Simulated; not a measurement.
# Quasiparticle gap of GaN (honeycomb monolayer), part 2 of 2

Wanted: the gap of GaN (honeycomb monolayer) with a many-body correction, and the time that it takes.

PBE, then G0W0 on it, plane waves, PAW. Known limits of the many-body steps: finite bands, screening cutoff and k mesh; no spin-orbit coupling in G0W0; d shells not analysed; screening cutoff under 40 eV in some runs; crude mesh.

So far. Step 2 (The PBE band structure): Over mesh and path the gap is 2.155 eV, from k = (0.333, 0.333, 0.000) to k = Γ. The least direct gap found is 2.454 eV, at k = Γ. The program's warnings for this run: structure snapped to symmetry; xc potential rough in thin density. Step 3 (The quasiparticle correction): Over 8 of 12 irreducible mesh points the G0W0 gap is 4.248 eV, from k = (0.333, 0.333, 0.000) to k = Γ. The PBE gap of this run on the mesh is 2.156 eV.

In doubt: masses and optical values from hybrid runs of this build are listed as unsure (in some of the runs), which bears on the screening that GW takes from such a start.

## (4) Spin-orbit coupling in PBE

This run has two-component orbitals with spin-orbit coupling.

This step: DFT, PBE with spin-orbit coupling, plane waves, PAW; PAW set soft_1.

input.yaml

```yaml
crystal:
  lattice:
    - [3.2121602344, 0.0, 0.0]
    - [-1.6060801172, 2.781812364, 0.0]
    - [0.0, 0.0, 23.2]
  atoms:
    - { symbol: Ga, position: [0.3333333333, 0.6666666667, 0.4999998985] }
    - { symbol: "N", position: [0.6666666667, 0.3333333333, 0.5000001015] }
  periodic: [true, true, false]
kpoints:
  mp_grid: { grid: [9, 9, 1] }
  band_path:
    path:
      - [0, 0, 0]
      - [0.5, 0, 0]
      - [0.3333333333333, 0.3333333333333, 0]
      - [0, 0, 0]
    npoints: 10
hamiltonian:
  xc: pbe
  pseudopotentials: { kind: paw_fr, paw: { folder: soft_1 } }
scf:
  occupations: { method: fixed }
  n_extra_bands: 8
magnetization:
  noncollinear: true
  spin_orbit: true
output:
  eigenvalues: true
```

On the command line:

```bash
dft run input.yaml --threads 3 --pin off --max-ram 92160MiB --backend cuda --events-out ev --progress --plain --runs-dir out --devices 1 --max-vram 13GiB
```

Numbers of over 12 decimals in the logs are rounded to 6 here.

The log of the run:

```text
[...]
GPUs: using 1 of 1 available (devices: 1).
[...]
non-collinear run that drives no moment, with spin-orbit: no starting moment large enough to seed its density (crystal.atoms[].spin), no starting occupations that ask for one, no magnetisation constraint and no magnetic field, so the semilocal B_xc is pinned to zero
[...]
GPU FFT provider: cuFFT
GPU libraries: cuBLAS 13.8.2, cuFFT 12.4.0, cuSOLVER 12.3.4
Crystal: 2 atoms, lattice volume = 207.307 Å³
Basis set: ecut = 420 eV, 4085 PW (Γ)
Bands: 26, of which v1, the nominal top of the filled ones, is band 18 counted from 1 (17 counted from 0)
Symmetry: 12 space group operations + 12 with time reversal
[...]
k-points: 12 of 81 (time reversal used)
Projection manifold: j_resolved (fully-relativistic pseudo-atomic orbitals)
[...]
GPU buffer pool allocated for 92160 grid points (all kernels)
[...]
SCF iter   1: F=—  HF=-4170.102886 eV  |F-HF|=—  |Δ(HF+E_count)|=         —  Δρ=6.16e-2  dr2=1.02e1  dr2_m=0.00e0 (ungated)  ethr=3.10e-3  |M|=0.00e0 ∫|m|=0.00e0 μB  |m|>n=0.0e0 m-floor=0.0e0 τ_xc=0.0e0  β_m=0.30  ⟨swp⟩=6.1  Hψ=1636  notcnv=0  defer=48
[...]
SCF iter   8: F=-4167.292229 eV  HF=-4167.292229 eV  |F-HF|=1.39e-8  |Δ(HF+E_count)|=   2.71e-8  Δρ=2.74e-6  dr2=1.91e-8  dr2_m=0.00e0 (ungated)  ethr=5.56e-10  |M|=0.00e0 ∫|m|=0.00e0 μB  |m|>n=0.0e0 m-floor=0.0e0 τ_xc=0.0e0  ⟨swp⟩=5.3  Hψ=856  notcnv=0
SCF 1 converged in 8 iterations: F = -4167.292229 eV  dr2 = 1.91e-8
[...]
SCF converged after 8 iterations
Magnetization: |M| = 0.0000 μB,  M = (+0.0000, +0.0000, +0.0000) μB
Absolute magnetization: 0.0000 μB (∫|m|)
  site 0: m = (+0.0000, +0.0000, +0.0000) μB, |m| = 0.0000 μB  (R = 0.76 Å)
  site 1: m = (+0.0000, +0.0000, +0.0000) μB, |m| = 0.0000 μB  (R = 0.76 Å)
Free energy (F): -4167.292229 eV
[...]
Internal energy: -4167.292229 eV  (E = F + TS)
E sigma→0 (E₀):  -4167.292229 eV
Fermi energy:    -5.290498 eV
[...]
--- Band table (eV; the first three rows and the last of 12) ---
  k-point 0: bands = [... 14 lower, -5.5989, -5.5989, -5.5868, -5.5868, -3.1382, -3.1382, -0.5240 (-0.5277°), -0.5240 (-0.5277°), ... 4 higher]
  k-point 1: bands = [... 14 lower, -6.5989, -6.5989, -5.8368, -5.8368, -2.4211, -2.4211, -0.3595 (-0.3620°), -0.3595 (-0.3620°), ... 4 higher]
  k-point 2: bands = [... 14 lower, -7.1268, -7.1268, -6.4020, -6.4020, -1.3746, -1.3746, -0.0073 (-0.0077°), -0.0073 (-0.0077°), ... 4 higher]
  k-point 11: bands = [... 14 lower, -9.5665, -9.5038, -5.2975, -5.2905, -0.2281, -0.2269, 2.0830, 2.0915, ... 4 higher]
  ° read free of the cell's end (the report's vacuum.weakly_bound_levels)
```

Wall time 9.2 s (1 × NVIDIA H100 80GB HBM3 (shared by 6 runs) with 3 threads of AMD EPYC 7R13 (Zen 3), shared host); peak memory 1 GiB; 6.7 s of CPU time.

Numbers from this step:

- filled bands: 18
- gap: 2.152 eV
- valence top at: K
- conduction bottom at: Γ
- least direct gap: 2.449 eV
- cell height: 23.2 Å
- thickness between outer atoms: 1.78e-15 Å
- ionisation potential (top face): 5.290 eV
- electron affinity (top face): 3.138 eV

Over mesh and path the gap is 2.152 eV, from k = (0.333, 0.333, 0.000) to k = Γ. The least direct gap found is 2.449 eV, at k = Γ. PBE+SOC against PBE: 2.152 − 2.155 = −0.003 eV, with the same mesh, set of files (read in its fully relativistic form for the spin-orbit run) and cutoff, and both edges at the same k points. The program's warnings for this run: structure snapped to symmetry.

## (5) The runs together

Each gap is the least one over the points named; times are wall times on shared hosts, not benchmarks. A G0W0 time includes the run's own self-consistent start. Rows marked * are further runs, not shown as steps, whose inputs differ from the G0W0 step on the same start in the columns given; solver thresholds can differ too.

```csv
level,mesh,"files, cutoff","bands summed, screening",points,gap (eV),valence top,conduction bottom,least direct gap (eV),time
PBE,9×9×1,"soft_1 PAW, 420 eV",-,mesh and path,2.155,"(0.333, 0.333, 0.000)",Γ,2.454,8.6 s
PBE+SOC,9×9×1,"soft_1 PAW, 420 eV",-,mesh and path,2.152,"(0.333, 0.333, 0.000)",Γ,2.449,9.2 s
G0W0@PBE*,9×9×1,"soft_1 PAW, 420 eV","98, 33 eV",8 of 12 irreducible mesh points,4.027,"(0.333, 0.333, 0.000)",Γ,4.281,16 s
G0W0@PBE*,9×9×1,"soft_1 PAW, 420 eV","261, 66 eV",8 of 12 irreducible mesh points,4.132,"(0.333, 0.333, 0.000)",Γ,4.407,21 s
G0W0@PBE,9×9×1,"soft_1 PAW, 420 eV","552, 110 eV",8 of 12 irreducible mesh points,4.248,"(0.333, 0.333, 0.000)",Γ,4.551,31 s
G0W0@PBE*,9×9×1,"soft_1 PAW, 420 eV","1006, 165 eV",8 of 12 irreducible mesh points,4.298,"(0.333, 0.333, 0.000)",Γ,4.627,2.1 min
G0W0@PBE*,12×12×1,"soft_1 PAW, 420 eV","261, 66 eV",12 of 19 irreducible mesh points,4.136,"(0.333, 0.333, 0.000)",Γ,4.407,42 s
G0W0@PBE*,3×3×1,"soft_1 PAW, 420 eV","261, 66 eV",all 3 irreducible mesh points,3.450,"(0.333, 0.333, 0.000)",Γ,3.740,8.8 s
G0W0@PBE*,6×6×1,"soft_1 PAW, 420 eV","261, 66 eV",all 7 irreducible mesh points,4.061,"(0.333, 0.333, 0.000)",Γ,4.345,12 s
```

## (6) Outcome

```
PBE gap over mesh and path                        : 2.155 eV, from k = (0.333, 0.333, 0.000) to k = Γ
G0W0@PBE gap over 8 of 12 irreducible mesh points : 4.248 eV, from k = (0.333, 0.333, 0.000) to k = Γ
PBE+SOC gap over mesh and path                    : 2.152 eV
estimated limit in bands and cutoff, on this mesh : 4.359 eV
GW settings                                       : 9×9×1 mesh, 543 empty bands, screening to 110 eV, PAW set soft_1 files
known limits                                      : finite bands, screening cutoff and k mesh; no spin-orbit coupling in G0W0; d shells not analysed; screening cutoff under 40 eV in some runs; crude mesh
```

Over 8 of 12 irreducible mesh points the G0W0 gap is 4.248 eV, from k = (0.333, 0.333, 0.000) to k = Γ. The PBE gap of this run on the mesh is 2.156 eV. The two states that bound the G0W0 gap lie that far apart at the start, so the correction of the gap is 4.248 − 2.156 = +2.092 eV. The valence state moves by −6.391 − (−5.294) = −1.097 eV and the conduction state by −2.143 − (−3.139) = +0.996 eV, on the run's own scale; with 98 bands the edge states move by −0.719 and +1.153 eV, so the split between the edges depends on the bands and cutoff. Both edges that PBE shows over mesh and path lie at k points where levels were corrected. Levels at other points were not corrected, so a lower G0W0 gap elsewhere in the zone is not ruled out. From 98 bands and 33 eV to 1006 bands and 165 eV the gap moves by 4.298 − 4.027 = +0.271 eV (rung by rung 4.027, 4.132, 4.248, 4.298 eV); bands and screening cutoff rise together, so their parts are not told apart. A line in one over the bands through the two highest rungs gives 4.298 + (4.298 − 4.248) × 552 / (1006 − 552) = 4.359 eV, and through the pair below 4.248 + (4.248 − 4.132) × 261 / (552 − 261) = 4.352 eV. The two agree within 0.03 eV and the same two states bound the gap in each rung, so 4.359 eV is taken as an estimate of the limit on this mesh. With the 12×12×1 mesh in place of the 9×9×1 mesh and all else as in the G0W0@PBE row with 261 bands, the gap differs by 4.136 − 4.132 = +0.004 eV, and that of the start by 2.156 − 2.155 = +0.001 eV. With the 3×3×1 mesh in place of the 9×9×1 mesh and all else as in the G0W0@PBE row with 261 bands, the gap differs by 3.450 − 4.132 = −0.682 eV, and that of the start by 2.124 − 2.155 = −0.031 eV. With the 6×6×1 mesh in place of the 9×9×1 mesh and all else as in the G0W0@PBE row with 261 bands, the gap differs by 4.061 − 4.132 = −0.071 eV, and that of the start by 2.154 − 2.155 = −0.001 eV. G0W0 on other starts in this series, not shown as steps and not all at these settings: 4.864 eV on HSE06 (9×9×1, soft_1 PAW, 261 bands, 66 eV). PBE+SOC against PBE: 2.152 − 2.155 = −0.003 eV, with the same mesh, set of files (read in its fully relativistic form for the spin-orbit run) and cutoff, and both edges at the same k points. What spin-orbit coupling does to the G0W0 levels was not computed, so no sum with the G0W0 gap is formed. For the G0W0 step: the program's warnings for this run: structure snapped to symmetry. For the further run with 98 bands on the 9×9×1 mesh, the program warns: structure snapped to symmetry. For the further run with 261 bands on the 9×9×1 mesh, the program warns: structure snapped to symmetry. For the further run with 1006 bands on the 9×9×1 mesh, the program warns: structure snapped to symmetry. For the further run with 261 bands on the 12×12×1 mesh, the program warns: structure snapped to symmetry. For the further run with 261 bands on the 3×3×1 mesh, the program warns: structure snapped to symmetry. For the further run with 261 bands on the 6×6×1 mesh, the program warns: structure snapped to symmetry. The G0W0 runs are scalar-relativistic. One-shot GW is known to converge slowly in bands for compounds with shallow d shells. The cell holds Ga; the filling of the d shell and its place against the gap were not analysed here. G0W0 is shown with one set of atomic data (soft_1 PAW), so the error from the files is not known here. A screening cutoff under 40 eV is crude: G0W0@PBE with 98 bands at 33 eV. The 3×3×1 mesh is crude for this cell: the images of its supercell lie only 10 Å apart.

[Paths, hosts, dates, memory and timing lines, banners, echoed tables and standing remarks are left out of the program output.]

[Logs are printed without paths, hosts, clocks, repeated set-up lines and the standing remarks that a program may print on its own settings, such as how far it seeks lower states.]

[Runs of the session that timed out or met a known fault of the program may be left out.]

[Cells called generated may have been cut or substituted from an entry of the Crystallography Open Database or the Materials Project.]

[Hosts, paths, dates, database ids (printed as entryN), source tags and the programs' standing remarks are cut or masked in the printed files.]
